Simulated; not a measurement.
# The bismuthene bilayer (AB) under a gate, part 2 of 2

Wanted: Fermi level and gate voltage of the bismuthene bilayer (AB) as it is charged.

Plane-wave DFT, PBE-D3(BJ), built-in PAW.

So far. Step 8 (Gated layer, added electrons -11×10¹³ per cm², start …): Against the uncharged case this takes -7.74 V.

## Step 9: Gated layer, added electrons 2×10¹³ per cm²

File input.yaml:

```yaml
crystal:
  lattice:
    - [4.3892254909, 0.0, 0.0]
    - [-2.1946127454, 3.801180778, 0.0]
    - [0.0, 0.0, 42.3866960856]
  atoms:
    - { symbol: Bi, position: [0.6666666667, 0.3333333333, 0.4305596257] }
    - { symbol: Bi, position: [0.3333333333, 0.6666666667, 0.4704514877] }
    - { symbol: Bi, position: [0.0, 0.0, 0.5295485123] }
    - { symbol: Bi, position: [0.6666666667, 0.3333333333, 0.5694403743] }
  periodic: [true, true, false]
  symmetry: { detect: true }
total_charge: -0.033368
kpoints:
  mp_grid: { grid: [48, 48, 1] }
  band_path:
    path: [[0, 0, 0], [0.5, 0, 0], [0.33333333, 0.33333333, 0], [0, 0, 0]]
    npoints: 16
hamiltonian:
  xc: pbe
  dispersion: d3bj
scf:
  occupations: { method: fermi_dirac, width: 0.05 }
  convergence: { dr2_threshold: 1.0e-10 }
output:
  forces: true
  eigenvalues: true
  dos: { projected: true, e_range: [-3, 3], de: 0.01 }
  write_potential: true
  write_density: true
  volumetric_format: npy
  elf: true
external_charges:
  - { charge: 0, barrier: 10, axis: 3, height: 27.637, sigma: 0.25 }
  - { charge: 0.033368, axis: 3, height: 29.137, sigma: 0.5 }
```

On the command line:

```bash
$ dft run input.yaml --threads 4 --pin off --max-ram 12288MiB --backend cpu --events-out ev --progress --plain --runs-dir out
```

Elapsed: 3.9 min, on 4 threads of Arm Neoverse V2, shared host; peak memory 3.7 GiB; 16 min of CPU time.

Against the uncharged case this takes +1.44 V.

## Step 10: Gated layer, added electrons 6×10¹³ per cm²

Changes to input.yaml since step 9:

```diff
@@ -12,3 +12,3 @@
   symmetry: { detect: true }
-total_charge: -0.033368
+total_charge: -0.100105
 kpoints:
@@ -34,2 +34,2 @@
   - { charge: 0, barrier: 10, axis: 3, height: 27.637, sigma: 0.25 }
-  - { charge: 0.033368, axis: 3, height: 29.137, sigma: 0.5 }
+  - { charge: 0.100105, axis: 3, height: 29.137, sigma: 0.5 }
```

It took 3.7 min on 4 threads; peak memory 3.7 GiB; 15 min of CPU time.

Against the uncharged case this takes +4.01 V.

## Step 11: The series together

This step: plane-wave DFT, PBE-D3(BJ), built-in PAW; charging by gates.

The potential behind each gate is read from every run and counted from the uncharged case.

Voltage on the gate against the layer's Fermi level, from the uncharged case. The gate voltage by added electrons:

```tsv
added electrons (10¹³ per cm²)	gate voltage (V)
-11.00	-7.74
-7.00	-4.88
-4.00	-2.78
-2.00	-1.40
-1.00	-0.714
0.00	0
2.00	1.44
6.00	4.01
```

Charge step over voltage step between neighbouring densities. Total capacitance against added electrons:

```tsv
added electrons (10¹³ per cm²)	total capacitance (µF/cm²)
-9.00	2.24
-5.50	2.29
-3.00	2.33
-1.50	2.32
-0.50	2.24
1.00	2.22
4.00	2.50
```

Work function of the face away from the gate. The work function of the far face by added electrons:

```tsv
added electrons (1e13 /cm²)	work function of the far face (eV)
-11.00	4.03
-7.00	3.96
-4.00	3.92
-2.00	3.89
-1.00	3.87
0.00	3.81
2.00	3.67
6.00	3.64
```

By hand: 10¹³ electrons per cm² are 0.001 e/Å², which by Gauss's law end a field of 0.181 V/Å. At 11×10¹³ holes per cm² the field towards a gate is 1.990 V/Å, which over the 5 Å from the outer atoms would drop 9.95 V; the run needs 7.74 V.

## Step 12: The same run with other settings

This step: plane-wave DFT, PBE-D3(BJ), built-in PAW.

A run with a changed input: it repeats the earlier run at -1 × 10¹³ added electrons per cm² with basis.ecutwfc to 14.7 Ry and scf.n_extra_bands to 4.

input.yaml, the sections that differ from step 10:

```yaml
total_charge: 0.016684
kpoints:
  mp_grid: { grid: [48, 48, 1] }
scf:
  occupations: { method: fermi_dirac, width: 0.05 }
  convergence: { dr2_threshold: 1.0e-10 }
  n_extra_bands: 4
output:
  forces: true
  eigenvalues: true
  write_potential: true
  write_density: true
  volumetric_format: npy
external_charges:
  - { charge: 0, barrier: 10, axis: 3, height: 27.637, sigma: 0.25 }
  - { charge: -0.016684, axis: 3, height: 29.137, sigma: 0.5 }
basis:
  ecutwfc: "14.7 Ry"
# crystal, hamiltonian: as in step 10
```

Run time: 58 s. Hardware: 4 threads; peak memory 1.3 GiB; 3.8 min of CPU time.

```tsv
quantity	this run	earlier run	difference
potential beyond the upper barrier and gate, less the barrier, from the Fermi level (eV)	4.574	4.425	0.15
```

It moves by +0.149 eV.

The change shows in the results, which are not taken further.

## Step 13: Varying the input: crystal.symmetry = {"detect": false}

Another changed input: it repeats the earlier run at -1 × 10¹³ added electrons per cm² with crystal.symmetry from detect: true to detect: false.

Changes to input.yaml since step 12:

```diff
@@ -11,3 +11,3 @@
   periodic: [true, true, false]
-  symmetry: { detect: true }
+  symmetry: { detect: false }
 total_charge: 0.016684
@@ -21,3 +21,2 @@
   convergence: { dr2_threshold: 1.0e-10 }
-  n_extra_bands: 4
 output:
@@ -31,3 +30 @@
   - { charge: -0.016684, axis: 3, height: 29.137, sigma: 0.5 }
-basis:
-  ecutwfc: "14.7 Ry"
```

The job ended after 20 min (4 threads; peak memory 11 GiB; 78 min of CPU time).

Numbers from this step:

- energy at zero smearing: -49587.0949 eV
- potential beyond the upper barrier and gate, less the barrier, from the Fermi level: 4.424 eV

```tsv
quantity	this run	earlier run	difference
potential beyond the upper barrier and gate, less the barrier, from the Fermi level (eV)	4.424	4.425	-9.6e-5
```

Nothing in the table moves by 0.01 in its unit. The run took 14 SCF cycles against 13.

## Step 14: Summary of results

| Property | Result |
| --- | --- |
| gap with uncharged gates | none |
| gate voltage at 11×10¹³ holes per cm² | -7.74 V |
| gate voltage at 6×10¹³ electrons per cm² | +4.01 V |
| total capacitance near 9×10¹³ holes per cm² | 2.24 µF/cm² |

In words: Putting 11×10¹³ holes per cm² on the layer takes -7.74 V on the gate; how far the Fermi level moves against the bands is taken for single layers without spin and with an even electron count alone. Plates 5 Å apart would give 1.77 µF/cm² in vacuum; the computed total runs from 2.2 to 2.50 µF/cm². A value over that of the plates means that the screening charge has its centre outside the outer atoms; a low density of states works the other way. Few carriers sample few k-points, so the slopes at the lowest densities depend on the mesh and on the temperature. The gates are charged sheets behind model barriers, not atoms. Spin-orbit coupling is left out, which matters for the bands of elements this heavy.

[Logs are printed without paths, hosts, clocks, repeated set-up lines and the standing remarks that a program may print on its own settings, such as how far it seeks lower states.]

[Hosts, paths, dates, database ids (printed as entryN), source tags and the programs' standing remarks are cut or masked in the printed files.]

[Maps of the electrostatic potential energy from the program leave out the sawtooth potential of an applied field or a dipole correction, so their vacuum need not be flat; planar profiles and work functions include it.]
